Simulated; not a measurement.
# Simulated STM of Mo2COS MXene, 3 layers, AB, part 2 of 4

What would an STM show on Mo2COS MXene, 3 layers, AB at several biases?

Plane-wave DFT, r2SCAN-D4, built-in PAW (the session's first sound run).

So far. Step 2 (Relaxing the slab): The lattice constant a goes from 3.025 to 3.156 Å.

### Step 3. Images and spectra

This step: plane-wave DFT, r2SCAN-D4, built-in PAW; Tersoff-Hamann images.

In the Tersoff-Hamann model the current follows the density of the states between the Fermi level and the bias, at the tip's place. That density is a faint tail, so the mesh is dense, empty bands are added and converged tightly, and narrow windows give the spectrum.

The cell differs from the one that the last finished run ended in (c 73.754 → 37.657 Å).

Contents of input.yaml:

```yaml
crystal:
  lattice:
    - [3.156184793, 0.0, 0.0]
    - [-1.5780923965, 2.7333362098, 0.0]
    - [0.0, 0.0, 37.6565028335]
  atoms:
    - { symbol: S, position: [0.3333333333, 0.6666666667, 0.2257246255] }
    - { symbol: Mo, position: [0.6666666667, 0.3333333333, 0.2693926692] }
    - { symbol: C, position: [0.0, 0.0, 0.298476965] }
    - { symbol: Mo, position: [0.3333333333, 0.6666666667, 0.3271355362] }
    - { symbol: O, position: [0.6666666667, 0.3333333333, 0.3556634577] }
    - { symbol: S, position: [0.6666666667, 0.3333333333, 0.4413584432] }
    - { symbol: Mo, position: [0.0, 0.0, 0.4849529189] }
    - { symbol: C, position: [0.3333333333, 0.6666666667, 0.5141863932] }
    - { symbol: Mo, position: [0.6666666667, 0.3333333333, 0.5427438952] }
    - { symbol: O, position: [0.0, 0.0, 0.5714400497] }
    - { symbol: S, position: [0.3333333333, 0.6666666667, 0.644351807] }
    - { symbol: Mo, position: [0.6666666667, 0.3333333333, 0.6878882505] }
    - { symbol: C, position: [0.0, 0.0, 0.7171992982] }
    - { symbol: Mo, position: [0.3333333333, 0.6666666667, 0.7459606599] }
    - { symbol: O, position: [0.6666666667, 0.3333333333, 0.7742753745] }
kpoints:
  mp_grid: { grid: [24, 24, 1] }
hamiltonian:
  xc: r2scan
  dispersion: d4
scf:
  occupations: { method: fermi_dirac, width: 0.05 }
  convergence: { dr2_threshold: 1.0e-09 }
  n_extra_bands: 24
efield:
  axis: 3
  dipole_correction: true
  ramp_position: 0.97
  ramp_width: 0.06
output:
  band_densities:
    - { e_range: [-1.0, 0] }
    - { e_range: [-1.5, 0] }
    - { e_range: [-2.5, 0] }
    - { e_range: [0, 1.0] }
    - { e_range: [0, 1.5] }
    - { e_range: [0, 2.5] }
    - { e_range: [-3.0, -2.8] }
    - { e_range: [-2.8, -2.6] }
    - { e_range: [-2.6, -2.4] }
    - { e_range: [-2.4, -2.2] }
    - { e_range: [-2.2, -2.0] }
    - { e_range: [-2.0, -1.8] }
    - { e_range: [-1.8, -1.6] }
    - { e_range: [-1.6, -1.4] }
    - { e_range: [-1.4, -1.2] }
    - { e_range: [-1.2, -1.0] }
    - { e_range: [-1.0, -0.8] }
    - { e_range: [-0.8, -0.6] }
    - { e_range: [-0.6, -0.4] }
    - { e_range: [-0.4, -0.2] }
    - { e_range: [-0.2, 0.0] }
    - { e_range: [0.0, 0.2] }
    - { e_range: [0.2, 0.4] }
    - { e_range: [0.4, 0.6] }
    - { e_range: [0.6, 0.8] }
    - { e_range: [0.8, 1.0] }
    - { e_range: [1.0, 1.2] }
    - { e_range: [1.2, 1.4] }
    - { e_range: [1.4, 1.6] }
    - { e_range: [1.6, 1.8] }
    - { e_range: [1.8, 2.0] }
    - { e_range: [2.0, 2.2] }
    - { e_range: [2.2, 2.4] }
    - { e_range: [2.4, 2.6] }
    - { e_range: [2.6, 2.8] }
    - { e_range: [2.8, 3.0] }
  band_residual_tolerance: 0.0001
  dos: { projected: true, e_range: [-5, 4] }
  write_potential: true
  write_density: true
  volumetric_format: npy
```

Started as:

```console
$ dft run input.yaml --threads 8 --pin off --max-ram 12288MiB --backend cpu --events-out ev --progress --plain --runs-dir out
```

Numbers of over 12 decimals in the logs are rounded to 6 here.

The log of the run:

```text
[...]
Crystal: 15 atoms, lattice volume = 324.859 Å³
Basis set: ecut = 500 eV, 8189 PW (Γ), exchange–correlation on 96×96×1152 points (64 copies of the dense FFT grid, shifted against one another)
Bands: 90, of which v1, the nominal top of the filled ones, is band 66 counted from 1 (65 counted from 0)
Symmetry: 6 space group operations
[...]
k-points: 61 of 576 (time reversal used)
[...]
SCF iter   1: F=—  HF=-34988.232147 eV  |F-HF|=—  |Δ(HF+E_count)|=         —  Δρ=2.17e-2  dr2=4.30e1  dr2_τ=9.89e-1  ethr=1.77e-3  p=0.015 e·Å  D=8.38e-3 V/Å  ΔV_dip=-0.32 eV  dr2_dipole=3.44e1  V_vac-E_F(+/−)=5.45/5.76 eV  ⟨swp⟩=8.6  Hψ=29711  notcnv=0  defer=247
efield: sawtooth ramp at fractional position 0.9700 (set: `efield.ramp_position`, or a place that a band, a saddle search or an elastic batch's reference lends), width 0.0600; the density the first Hamiltonian is built on has a dipole p = 0.015 e·Å; the dipole correction subtracts the counter field D = 8.38e-3 V/Å, which shifts the + side's vacuum level by -0.32 eV against the − side's; the planar-averaged density in the ramp window peaks in size at 3.0e-5 e/Å³
[...]
SCF iter   2: F=—  HF=-34988.033210 eV  |F-HF|=—  |Δ(HF+E_count)|=   1.99e-1  Δρ=1.36e-2  dr2=1.38e0  dr2_τ=2.50e-1  ethr=1.77e-3  p=-0.023 e·Å  D=-1.26e-2 V/Å  ΔV_dip=0.48 eV  dr2_dipole=2.44e-1  V_vac-E_F(+/−)=6.20/5.72 eV  ⟨swp⟩=3.2  Hψ=10376  notcnv=0  defer=633
[...]
SCF iter  16: F=-34987.929644 eV  HF=-34987.929644 eV  |F-HF|=3.71e-10  |Δ(HF+E_count)|=  1.67e-10  Δρ=1.17e-7  dr2=5.07e-10  dr2_τ=4.98e-12  ethr=1.00e-12  p=-0.041 e·Å  D=-2.28e-2 V/Å  ΔV_dip=0.86 eV  dr2_dipole=1.13e-11  V_vac-E_F(+/−)=6.31/5.45 eV  ⟨swp⟩=4.1  Hψ=12901  notcnv=0
SCF 1 converged in 16 iterations: F = -34987.929644 eV  dr2 = 5.07e-10
[...]
NSCF: frozen V_eff on 49 k-points
efield: sawtooth ramp at fractional position 0.9700 (kept from the solve that this one continues, or follows in the run), width 0.0600; the density the first Hamiltonian is built on has a dipole p = -0.041 e·Å; the dipole correction subtracts the counter field D = -2.28e-2 V/Å, which shifts the + side's vacuum level by +0.86 eV against the − side's; the planar-averaged density in the ramp window peaks in size at 4.3e-6 e/Å³
[...]
SCF converged after 16 iterations
an eigenvalue changed by more than its tolerance at an iteration that met the thresholds in force, so the SCF went on 2 times, its first undamped step at iteration 12: the last check found none over its tolerance
Free energy (F): -34987.929644 eV
[...]
Internal energy: -34987.879919 eV  (E = F + TS)
E sigma→0 (E₀):  -34987.904781 eV
Entropy (-TS):   -0.049725 eV (-3.315 meV/atom)
Fermi energy:    6.136912 eV
Dipole field:    D = -0.022794 V/Å  (p = -0.040922 e·Å, saw-weighted, corrected)
Work function:   Φ+ = 6.3093 eV   Φ− = 5.4509 eV
Levels:          The Fermi level and band energies are counted from a zero that moves with the ramp; work functions are not
[...]
--- Band table (eV; the first three rows and the last of 61) ---
  k-point 0: bands = [... 62 lower, 5.2087, 5.2087, 5.2331, 5.2331, 5.2706, 5.3616, 5.4521, 6.5645, ... 20 higher]
  k-point 1: bands = [... 62 lower, 4.9990, 5.2298, 5.2554, 5.2813, 5.5172, 5.5681, 5.6265, 6.5926, ... 20 higher]
  k-point 2: bands = [... 62 lower, 4.7170, 5.3267, 5.3505, 5.3799, 5.7324, 5.7830, 5.8441, 6.6726, ... 20 higher]
  k-point 60: bands = [... 62 lower, 5.4692, 5.5319, 5.5678, 5.5679, 5.9985, 6.0047, 6.0456, 7.3346, ... 20 higher]
--- Band densities, each state counted as filled ---
  window                                       electrons  max residual (eV)  cut levels
  e_range: [-1, 0]                              5.968750             3.2e-6           0
  e_range: [-1.5, 0]                            7.760417             3.2e-6           0
  e_range: [-2.5, 0]                           13.326389             3.2e-6           0
  e_range: [0, 1]                               7.895833             4.3e-5           0
  e_range: [0, 1.5]                            14.937500             4.3e-5           0
  e_range: [0, 2.5]                            27.104167             4.3e-5           0
  e_range: [-3, -2.8]                           2.149306             2.6e-6           0
  e_range: [-2.8, -2.6]                         1.878472             2.2e-6           0
  e_range: [-2.6, -2.4]                         1.375000             2.3e-6           0
  e_range: [-2.4, -2.2]                         0.947917             3.1e-6           0
  e_range: [-2.2, -2]                           1.326389             2.1e-6           0
  e_range: [-2, -1.8]                           1.291667             1.7e-6           0
  e_range: [-1.8, -1.6]                         0.937500             1.3e-6           0
  e_range: [-1.6, -1.4]                         0.791667             1.1e-6           0
  e_range: [-1.4, -1.2]                         0.645833             2.5e-6           0
  e_range: [-1.2, -1]                           0.833333             2.7e-6           0
  e_range: [-1, -0.8]                           1.295139             2.6e-6           0
  e_range: [-0.8, -0.6]                         1.513889             2.7e-6           0
  e_range: [-0.6, -0.4]                         1.118056             3.2e-6           0
  e_range: [-0.4, -0.2]                         0.916667             2.3e-6           0
  e_range: [-0.2, 0]                            1.125000             3.0e-6           0
  e_range: [0, 0.2]                             1.375000             1.1e-5           0
  e_range: [0.2, 0.4]                           1.197917             1.1e-5           0
  e_range: [0.4, 0.6]                           3.281250             4.3e-5           0
  e_range: [0.6, 0.8]                           1.437500             3.6e-5           0
  e_range: [0.8, 1]                             0.604167             2.2e-5           0
  e_range: [1, 1.2]                             0.798611             1.5e-5           0
  e_range: [1.2, 1.4]                           4.190972             4.3e-5           0
  e_range: [1.4, 1.6]                           4.447917             2.3e-5           0
  e_range: [1.6, 1.8]                           2.229167             3.1e-5           0
  e_range: [1.8, 2]                             2.166667             4.7e-5           0
  e_range: [2, 2.2]                             2.750000             2.2e-5           0
  e_range: [2.2, 2.4]                           2.312500             1.4e-5           0
  e_range: [2.4, 2.6]                           0.729167             3.3e-5           0
  e_range: [2.6, 2.8]                           1.166667             2.6e-5           0
  e_range: [2.8, 3]                             1.093750             6.6e-6           0
```

Elapsed: 2.4 min, on 8 threads of Arm Neoverse V2, shared host; peak memory 3.6 GiB; 19 min of CPU time.

Numbers from this step:

```
energy at zero smearing        : -34987.9048 eV
work function, upper face      : 6.309 eV
work function, lower face      : 5.451 eV
dipole along the normal        : -0.04092 e·Å
decay constant at -1 V         : 1.414 Å⁻¹
decay constant at -1.5 V       : 1.437 Å⁻¹
decay constant at -2.5 V       : 1.503 Å⁻¹
decay constant at +1 V         : 1.364 Å⁻¹
decay constant at +1.5 V       : 1.361 Å⁻¹
decay constant at +2.5 V       : 1.229 Å⁻¹
step between the vacuum levels : 0.8583 eV
```

Tip height over the top atom over a1 and a2. Constant current at the density 3.688e-07 e/Å^3, sample bias +1 V.

Ten even steps from '_' (3.959 Å) to '@' (4.040 Å):
```
______....::--====++++++++++++====--::....______
____....::----====++++++++++====----::....______
......::::----======++++======----::::......____
....::::----==================----::::..........
::::--------================--------::::::::::::
--------======================------------------
================================================
++==============================++++++++++++++++
++++++====================++++++++************++
**++++++==============++++++********######******
**++++++============++++++****######%%%%######**
**++++==============++++**####%%%%%%%%%%%%%%####
**++++============++++**####%%%%@@@@@@@@%%%%####
**++======--======++****##%%%%@@@@@@@@@@%%%%##**
++====--------====++**##%%%%@@@@@@@@@@@@%%%%##**
++==----------==++++**##%%@@@@@@@@@@@@@@%%##**++
==----::::----==++****##%%@@@@@@@@@@@@%%##****++
--::::::::::--==++**##%%%%@@@@@@@@@@%%%%##**++==
::........::--==++**##%%%%@@@@@@@@%%%%##**++==--
..........::--==++**####%%%%%%%%%%####**++==--::
..____....::--==++****##%%%%%%%%##****++==--::..
________..::--==++****##########****++==--::..__
________..::--==++++****####****++++==--::..____
______....::--==++++**********++++==--::....____
```
Columns: a1 from 0 to 0.958; rows upwards: a2 from 0 to 0.958.

Tip height over the top atom over a1 and a2. Constant current at the density 1.039e-04 e/Å^3, sample bias +2.5 V.

Values in Å, 12 rows by 16 columns, each cell a mean:
```
2.42 2.43 2.44 2.45 2.46 2.47 2.48 2.49 2.49 2.48 2.47 2.46 2.44 2.43 2.42 2.42
2.44 2.44 2.44 2.44 2.45 2.45 2.46 2.46 2.46 2.45 2.45 2.44 2.44 2.44 2.44 2.44
2.46 2.45 2.45 2.44 2.44 2.44 2.44 2.44 2.44 2.44 2.45 2.45 2.46 2.47 2.47 2.47
2.48 2.47 2.45 2.44 2.44 2.43 2.43 2.44 2.45 2.46 2.48 2.49 2.50 2.51 2.51 2.50
2.50 2.48 2.46 2.45 2.44 2.44 2.44 2.45 2.48 2.50 2.52 2.54 2.55 2.55 2.54 2.53
2.51 2.49 2.46 2.44 2.44 2.44 2.46 2.48 2.51 2.54 2.56 2.58 2.58 2.58 2.56 2.54
2.51 2.48 2.45 2.44 2.45 2.46 2.49 2.52 2.55 2.58 2.60 2.61 2.61 2.59 2.57 2.54
2.49 2.47 2.45 2.44 2.46 2.48 2.52 2.55 2.58 2.60 2.62 2.62 2.61 2.59 2.56 2.53
2.47 2.45 2.44 2.45 2.47 2.50 2.54 2.57 2.60 2.61 2.62 2.61 2.59 2.57 2.54 2.50
2.44 2.43 2.44 2.45 2.48 2.51 2.55 2.57 2.59 2.60 2.59 2.58 2.56 2.54 2.50 2.47
2.43 2.42 2.43 2.45 2.48 2.51 2.54 2.55 2.56 2.57 2.56 2.54 2.52 2.49 2.46 2.44
2.42 2.42 2.43 2.45 2.48 2.49 2.51 2.52 2.53 2.52 2.51 2.50 2.47 2.45 2.43 2.42
```
Columns: a1 from 0 to 0.958; rows upwards: a2 from 0 to 0.958.

Tip height over the top atom over a1 and a2. Constant current at the density 3.111e-07 e/Å^3, sample bias -1 V.

Values in Å, 12 rows by 16 columns, each cell a mean:
```
3.971 3.973 3.977 3.981 3.986 3.990 3.993 3.994 3.994 3.993 3.989 3.985 3.980 3.976 3.972 3.971
3.978 3.977 3.977 3.977 3.978 3.978 3.978 3.978 3.978 3.978 3.978 3.978 3.978 3.978 3.978 3.977
3.987 3.983 3.978 3.974 3.970 3.967 3.967 3.968 3.970 3.974 3.979 3.983 3.987 3.990 3.990 3.990
3.996 3.989 3.979 3.971 3.965 3.962 3.963 3.967 3.974 3.982 3.992 3.998 4.004 4.006 4.006 4.003
4.003 3.992 3.979 3.971 3.964 3.963 3.969 3.976 3.988 3.999 4.011 4.018 4.024 4.024 4.020 4.014
4.006 3.993 3.979 3.971 3.968 3.971 3.981 3.992 4.007 4.019 4.031 4.037 4.040 4.038 4.030 4.020
4.004 3.991 3.979 3.974 3.975 3.982 3.996 4.010 4.026 4.037 4.047 4.051 4.050 4.044 4.033 4.021
3.999 3.987 3.978 3.977 3.984 3.994 4.010 4.024 4.039 4.048 4.055 4.056 4.051 4.043 4.029 4.015
3.990 3.982 3.978 3.981 3.991 4.003 4.020 4.032 4.045 4.052 4.055 4.052 4.044 4.034 4.018 4.005
3.981 3.976 3.977 3.984 3.996 4.008 4.023 4.033 4.042 4.045 4.045 4.040 4.030 4.019 4.004 3.992
3.973 3.972 3.977 3.985 3.996 4.007 4.018 4.026 4.031 4.032 4.028 4.022 4.011 4.001 3.988 3.980
3.970 3.971 3.977 3.984 3.993 4.001 4.008 4.012 4.014 4.013 4.008 4.002 3.993 3.985 3.976 3.972
```
Columns: a1 from 0 to 0.958; rows upwards: a2 from 0 to 0.958.

Tip height over the top atom over a1 and a2. Constant current at the density 5.645e-05 e/Å^3, sample bias -2.5 V.

Ten even steps from '0' (2.24 Å) to '9' (2.69 Å):
```
233333444555555444333332
333333334444444333333333
333333333333333333333333
333322222222222223333333
433322111111112233344444
443321100000112334455555
543321000000123345556655
544321000001234456666666
554321000012345567777776
654321000123456677888776
654321001234567788888877
654321112345677889998877
654321123456778999999877
654322234567789999999877
543322334567899999999876
543323345678899999998876
543333456778999999998776
433333456788999999988765
433334556788999999887655
333334566788899988876654
333334566778888887766543
333334556777777777655433
223334556667777666554333
223334455566666555443332
```
Columns: a1 from 0 to 0.958; rows upwards: a2 from 0 to 0.958.

Density over a1 and a2. Constant height 4 Å over the top atom, sample bias +2.5 V.

Ten even steps from '_' (2.33 × 1e-6 e/Å³) to '@' (2.60 × 1e-6 e/Å³):
```
..........::::::----------------::::::..........
............::::::::::::::::::::::..............
................................................
::......................................::::::::
::::........________________........::::::::::::
::::::....__________________....::::::----------
--::::....________________....::::------====----
----::....______________....::----==============
----::....____________....::----==++++++++++++==
==--::....__________....::--==++++**********++++
==--::....________....::--==++****########****++
==--::....______....::--==++**####%%%%%%####**++
==--::....____....::--==++**##%%%%@@@@%%%%##**++
==--::..........::--==++**##%%%%@@@@@@%%%%##**++
----::........::----++**##%%%%@@@@@@@@%%%%##**++
--::::......::::--==++**##%%@@@@@@@@@@%%##**++==
--::........::--==++**##%%@@@@@@@@@@@@%%##**++==
::::......::::--==++**##%%@@@@@@@@@@%%##**++==--
::........::----==++**##%%%%%%%%%%%%##**++==----
::......::::--====++**####%%%%%%####**++====--::
........::::--====++****########****++====--::::
........::::----==++++**********++++==----::::..
........::::----====++++++++++++====----::::....
........::::::------==========------::::::......
```
Columns: a1 from 0 to 0.958; rows upwards: a2 from 0 to 0.958.

Local density of states 4 A over the top atom against energy, zero at the Fermi level; values in e/(Å³ eV):

```
energy (eV)  mean over the cell  over O (atom 15)  over Mo (atom 14)  over C (atom 13)
      -2.90              2.8e-7            3.9e-7             2.1e-7            2.5e-7
      -2.70              1.9e-7            2.7e-7             1.3e-7            1.8e-7
      -2.30              2.4e-7            3.1e-7             1.8e-7            2.2e-7
      -2.10              3.8e-7            4.5e-7             3.2e-7            3.6e-7
      -1.70              9.6e-8            1.4e-7             5.2e-8            9.8e-8
      -1.50              7.8e-8            1.2e-7             4.3e-8            7.8e-8
      -1.10              1.0e-7            1.4e-7             7.7e-8            9.5e-8
      -0.90              2.6e-7            3.2e-7             2.2e-7            2.5e-7
      -0.50              2.7e-7            3.3e-7             2.4e-7            2.4e-7
      -0.30              3.5e-7            4.0e-7             3.3e-7            3.2e-7
      -0.10              4.7e-7            5.3e-7             4.4e-7            4.3e-7
       0.30              6.2e-7            6.8e-7             6.2e-7            5.7e-7
       0.50              4.8e-7            5.6e-7             5.0e-7            4.0e-7
       0.90              1.4e-7            1.2e-7             1.5e-7            1.4e-7
       1.10              3.3e-7            3.1e-7             3.5e-7            3.3e-7
       1.50              5.8e-7            7.6e-7             4.3e-7            5.4e-7
       1.70              1.6e-6            1.8e-6             1.5e-6            1.5e-6
       2.10              1.4e-6            1.5e-6             1.4e-6            1.5e-6
       2.30              2.4e-6            2.3e-6             2.4e-6            2.5e-6
       2.70              1.8e-6            1.8e-6             1.8e-6            1.8e-6
       2.90              2.4e-6            2.4e-6             2.4e-6            2.4e-6
```

States from -1.5 to 0 eV. The planar mean of the window's density by height over the top atom:

```
height over the top atom (Å)  planar mean of the window's density (e/Å³)
                        1.50                                      6.6e-4
                        1.75                                      2.9e-4
                        2.00                                      1.3e-4
                        2.25                                      6.2e-5
                        2.50                                      2.9e-5
                        2.75                                      1.4e-5
                        3.00                                      6.4e-6
                        3.25                                      3.1e-6
                        3.50                                      1.5e-6
                        3.75                                      7.2e-7
                        4.00                                      3.5e-7
                        4.25                                      1.7e-7
                        4.50                                      8.4e-8
                        4.75                                      4.1e-8
                        5.00                                      2.1e-8
                        5.25                                      1.0e-8
                        5.50                                      5.1e-9
                        5.75                                      2.5e-9
                        6.00                                      1.3e-9
                        6.25                                     6.4e-10
                        6.50                                     3.2e-10
                        6.75                                     1.6e-10
```

Projected DOS per atom over height of the atomic layer and energy from the Fermi level. Layers: S Mo C Mo O S Mo C Mo O S Mo C Mo O from below.

Ten even steps from '0' (0.03 states/eV) to '9' (2.51 states/eV), each cell a mean:
```
000000000000000
000000000000000
010100101002010
010100101011010
351413514135141
261612616127061
191811918119171
010200102001020
040800408004080
020300203002030
020200202002020
120301203122031
100101001000010
110101101011010
120112201122011
210012100121001
430115301153012
621025200252002
210012100221001
220122201322013
331173312733128
121281212722126
```
Columns: height of the atomic layer (Å) from 8.5 to 29.2 (not evenly spaced); rows upwards: energy from the Fermi level (eV) from -4.97 to 3.92.

Band density in the ca plane at fractional y = 0.333, with atoms of Mo and O and S within 0.2 Å of it.

Ten steps, logarithmic in the rise over the least value, from '0' (0.00 Å⁻³) to '9' (0.22 Å⁻³), each cell a mean:
```
00000000000001234456886555544454211245676445
00000000000000112367898654336887421356666522
00000000000000001378888753138998521356335411
00000000000001122457897654336886411356776523
00000000000001234445786555654443211245666445
00000000000012455544555456776421000123444467
00000000000012456543344455787521000112223577
00000000000012355544565556775321100123444467
```
Columns run along c (16.0 Å, from fractional 0.07 to 0.50 of the cell), rows up along a (3.2 Å). Atoms in or near the plane, at fractional coordinates: Mo at (0.27, 0.67), O at (0.36, 0.67), S at (0.44, 0.67).

(Part 2 of 4 ends here.)

[Logs are printed without paths, hosts, clocks, repeated set-up lines and the standing remarks that a program may print on its own settings, such as how far it seeks lower states.]

[Hosts, paths, dates, database ids (printed as entryN), source tags and the programs' standing remarks are cut or masked in the printed files.]
